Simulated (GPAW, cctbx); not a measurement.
# How far are the atoms of (GaAs)1(AlAs)1 from free atoms?

Question: by how much does bonding change the X-ray structure factors of (GaAs)1(AlAs)1, how firmly does DFT give the change, and what does a routine refinement make of it?

The cell is a (GaAs)1(AlAs)1 superlattice along [001] of the zinc-blende type, started at the mean lattice constant and relaxed freely, with no substrate. All numbers below are calculated.

## Step 1: Find the equilibrium geometry

The density hangs on the geometry, so cell and atoms are relaxed first, with the symmetry held. The cutoff is set higher than for the density because stress converges slowly with plane waves.

Settings: GPAW 26.7.0, PBE, 570 eV, 6×6×4 k-points (along the axes of the calculation cell), Fermi–Dirac width 0.05 eV, BFGS to 0.03 eV/Å.

```text
cell
1.0
     4.058792924    0.000000000    0.000000000
     0.000000000    4.058792924    0.000000000
     0.000000000    0.000000000    5.740000000
Ga As Al
1 2 1
Direct
0.000000000 0.000000000 0.000000000
0.500000000 0.000000000 0.250000000
0.000000000 0.500000000 0.750000000
0.500000000 0.500000000 0.500000000
```

```console
$ OMP_NUM_THREADS=1 mpirun -n 4 gpaw python run.py > gpaw.log
```

```text
BFGS:    0      -17.610670        0.166595
BFGS:    1      -17.611546        0.137497
BFGS:    2      -17.613666        0.027669
cell  4.0653 4.0653 5.7453  90.00 90.00 90.00
volume 94.952 A^3, largest force 0.008 eV/A, largest stress 0.19 GPa
```

After 2 steps the volume has changed by +0.4 % and the energy by -0.003 eV; the largest stress left is 0.19 GPa. It took 14 s on 4 cores of Arm Neoverse V2 (shared host), peak memory 0.8 GiB.

Relaxed structure: P-4m2 (no. 115), a = 4.0653 Å, b = 4.0653 Å, c = 5.7453 Å, α = 90.00°, β = 90.00°, γ = 90.00°.

| atom | mult. | x | y | z |
| --- | --- | --- | --- | --- |
| As1 | 2 | 1/2 | 0 | 0.2525 |
| Ga1 | 1 | 0 | 0 | 0 |
| Al1 | 1 | 1/2 | 1/2 | 1/2 |

## Step 2: The all-electron density

X-rays see the whole electron density, so the PAW density is rebuilt with its core regions. Subtracting spherical free atoms from the same code cancels the cores and leaves the deformation density Δρ, the part due to bonding.

Settings: PBE, 450 eV, 6×6×5 k-points (along the axes of the calculation cell), Fermi–Dirac width 0.05 eV; primitive cell of 4 atoms.

```console
$ OMP_NUM_THREADS=1 mpirun -n 4 gpaw python run.py > gpaw.log
```

```text
|iter:   1|       0s |  -17.831600 | -0.53 |       |
|iter:   2|       1s |  -17.788726 | -2.59 | -0.86 |
|iter:   3|       1s |  -17.611449 | -1.93 | -0.89 |
...
|iter:   7|       2s |  -17.613295c| -6.32 | -3.04 |
|iter:   8|       2s |  -17.613296c| -7.78c| -3.81 |
|iter:   9|       3s |  -17.613296c| -8.46c| -4.33c|
```

```text
grid (40, 40, 60)  electrons 110.000  moved by bonding 0.985 e
deformation density beyond 0.5 A of the nuclei: max 0.148, min -0.075 e/A^3
atom        x       y       z   Voronoi charge  moment
As1    0.5000  0.0000  0.2525     -0.176       0.00
As2    0.0000  0.5000  0.7475     -0.176       0.00
Ga3    0.0000  0.0000  0.0000      0.158       0.00
Al4    0.5000  0.5000  0.5000      0.194       0.00
mean inner potential of superposed free atoms 13.941 V
total magnetic moment 0.000 muB
```

Deformation density in a plane through the shortest contact of the As atom at the origin, in 0.01 e/Å³ (clipped at ±99); x from -1.6 to 4.1 Å, y from 2.4 down to -2.4 Å:

```text
  3   .   .   .  -7  -5  -3  -2  -1  -1  -1  -1  -1  -1  -1  -1
  1  -3   .  -2  -5  -4  -2  -2  -1  -2  -2  -1  -1  -1  -1  -1
 -2  -4   0   4   4   1   0  -1  -1  -2  -2  -2  -1  -1  -1  -1
 -1   1   8  13  11   5   1   0  -1  -3  -4  -3  -2  -1  -1  -1
 -1   2   8  12   8   2   2   4   1  -4  -7  -6  -4  -2  -2  -1
 -1   0   1  -1   .  -4   3  10   7  -2  -3   .  -5  -5  -3  -2
 -1  -2  -3  -3   .   .   4  14  11   1   .   .  -3  -7  -5  -3
 -1  -1  -1  -3   .  -3   3  10   7  -1  -3   .  -3  -4  -3  -2
 -1   0   1   1  -2  -3   1   3   2  -2  -3   3   6   5   2   0
 -1   0   1   1   0  -2  -1   0  -1  -1   3  10  14  10   4   1
 -1  -1  -1   0  -1  -1  -1  -1  -1   0   3   8  10   4   1   3
 -1  -1  -1  -1  -1  -1  -1  -1  -1  -1   0   0  -3   .  -4   6
 -1  -1  -1  -1  -1  -1  -1  -1  -1  -1  -2  -3   .   .   .   7
```

Atoms in or within 0.15 Å of the plane: As (3.3, -2.3), As (0.0, 0.0), Al (2.5, 0.0), Al (-0.8, 2.3) Å. Dots mark points within about 0.45 Å of a nucleus; large values next to them are atomic features.

As gains most (-0.18 e) and Al loses most (+0.19 e), as electronegativity suggests. Such charges fall far short of formal ones, since overlapping free atoms already put density on their neighbours. Along the shortest contact from the As atom at the map's origin, As–Al at 2.48 Å, Δρ is +0.14 e/Å³ at the midpoint and highest, +0.15, 1.12 Å from As (points within 0.5 Å of a nucleus left out): a bond charge, the mark of covalency. At the midpoints of other shortest contacts it is +0.12 (As–Ga, 2.50 Å) e/Å³. Point values carry grid noise of about 0.01 e/Å³. The run needed 9 iterations, 5.5 s.

## Step 3: From the density to structure factors

The Fourier components of Δρ, added to those of the free atoms, give the static X-ray structure factors; the Mott–Bethe relation turns them into the Fourier components V of the potential that fast electrons feel.

```text
static structure factors of the conventional cell: F in electrons, V (Mott-Bethe) in volts
   h  k  l      d  |F| table  |F| free   |F| DFT   change   |V| free  |V| DFT  change %
   0  0  1  5.7453    16.619    16.600    16.579   -0.021     0.566    0.599      5.8
   1  0  0  4.0653    17.146    17.139    17.114   -0.025     0.687    0.707      2.9
   1  0  1  3.3186    67.450    67.508    67.877    0.369     6.291    6.102     -3.0
   1  1  0  2.8746    19.087    19.109    19.311    0.201     1.153    1.073     -7.0
   0  0  2  2.8727    19.056    19.079    19.279    0.200     1.150    1.071     -6.9
   1  1  1  2.5708    16.716    16.689    16.699    0.010     0.752    0.748     -0.4
   1  0  2  2.3460    15.590    15.543    15.553    0.009     0.687    0.683     -0.5
   2  0  0  2.0326    80.906    80.774    80.559   -0.214     5.829    5.872      0.7
   1  1  2  2.0320    80.871    80.739    80.532   -0.207     5.825    5.867      0.7
   2  0  1  1.9163    13.728    13.643    13.636   -0.007     0.587    0.589      0.3
   0  0  3  1.9151    16.765    16.676    16.684    0.008     0.789    0.788     -0.2
   2  1  0  1.8181    14.178    14.087    14.121    0.033     0.624    0.619     -0.9
   2  1  1  1.7333    55.034    54.884    54.590   -0.293     3.546    3.589      1.2
   1  0  3  1.7325    54.984    54.833    54.546   -0.288     3.542    3.584      1.2
```

The largest X-ray change is +0.37 e on 101, 0.5 % of |F|. For electrons V goes as (Z − F)/g², so a change of F counts against Z − F, which is small at low angle and wherever the atoms' terms cancel: |V| of 110 moves by -7.0 % (1.15 to 1.07 V) against +1.1 % in |F|. The last three rows still change by up to 0.29 e; the table stops while the angles are still low. The tabulated Hartree–Fock atoms differ from the free DFT atoms by up to 0.15 e, so the choice of reference atom matters too.

## Step 4: Which functional?

The same geometry is run with other functionals, to see whether the bonding signal is larger than the spread between approximations. Free atoms are LDA for LDA and PBE otherwise; meta-GGAs and hybrids keep PBE cores. Any other changed setting is in the row's label.

```
   run  ΔF 101 (e)  ΔF 200 (e)  ΔF 112 (e)  q(As) (e)  moved (e)   time
   PBE      +0.369      -0.214      -0.207     -0.176      0.985  5.5 s
   LDA      +0.346      -0.204      -0.196     -0.168      0.944  5.2 s
r2SCAN      +0.389      -0.235      -0.228     -0.211      1.067  9.4 s
```

At the base's settings ΔF(101) spans +0.346 to +0.389 e, a spread of 12 % of the PBE value; over the three listed reflections the spread is at most 15 %, so sign and size hold across the functionals. Times are from shared hosts.

## Step 5: Refining ordinary atoms against data with bonding

Routine crystallography fits spherical atoms. To see the bias, intensities are simulated from tabulated atoms plus the DFT change ΔF, so that bonding alone can misfit (6256 reflections of the full sphere, merged to the counts below, to 0.4 Å, 1 % proportional noise plus counting noise, assumed isotropic U as listed, Δρ smeared by the mean U) and refined with cctbx over different ranges.

```
                    range  data      R1  GooF  U As1 (true 0.0073)  U Ga1 (true 0.0075)  U Al1 (true 0.0099)  largest shift (Å)  Δρ max, min (e/Å³)
                 all data   904  0.0060  0.97               0.0073               0.0075               0.0099             0.0001         0.18, -0.24
 low resolution, d > 0.84   112  0.0041  1.16               0.0073               0.0074               0.0097             0.0001         0.11, -0.08
     high order, d < 0.75   752  0.0072  0.93               0.0073               0.0075               0.0099             0.0001         0.17, -0.16
occupancies free, d > 0.7   185  0.0041  1.09               0.0073               0.0074               0.0095             0.0001         0.11, -0.09
```

With all data GooF is 0.97, so at this noise the bonding hardly shows; the top residual peak, near noise level, lies 0.41 Å from As and 2.28 Å from Ga. No U is off by more than 3 s.u. at low resolution. With As1 held at 1 and the scale free, the other occupancies refine to Ga1 1.000(0.001) and Al1 0.995(0.003), within three s.u. of full.

## Step 6: Answer

Bonding moves 0.98 e in the primitive cell of (GaAs)1(AlAs)1 and changes the structure factors of the conventional cell in the table above by at most 0.37 e (101, 0.5 %), and among reflections above 2 % of the strongest by up to 1.1 % (110). The shortest bond, As–Al, has Δρ = +0.14 e/Å³ at its midpoint, a covalent bond charge. At the base's settings ΔF(101) spans +0.346 to +0.389 e, a spread of 12 % of the PBE value; over the three listed reflections the spread is at most 15 %, so sign and size hold across the functionals. With all data GooF is 0.97, so at this noise the bonding hardly shows. Limits: static density, frozen cores, no spin–orbit coupling.

[Outputs are excerpts: Python notices, other lines and further rows are left out; steps that failed or that the build refused (PBEsol, TPSS) are not shown.]

[Logs are printed without paths, hosts, clocks, repeated set-up lines and the standing remarks that a program may print on its own settings, such as how far it seeks lower states.]
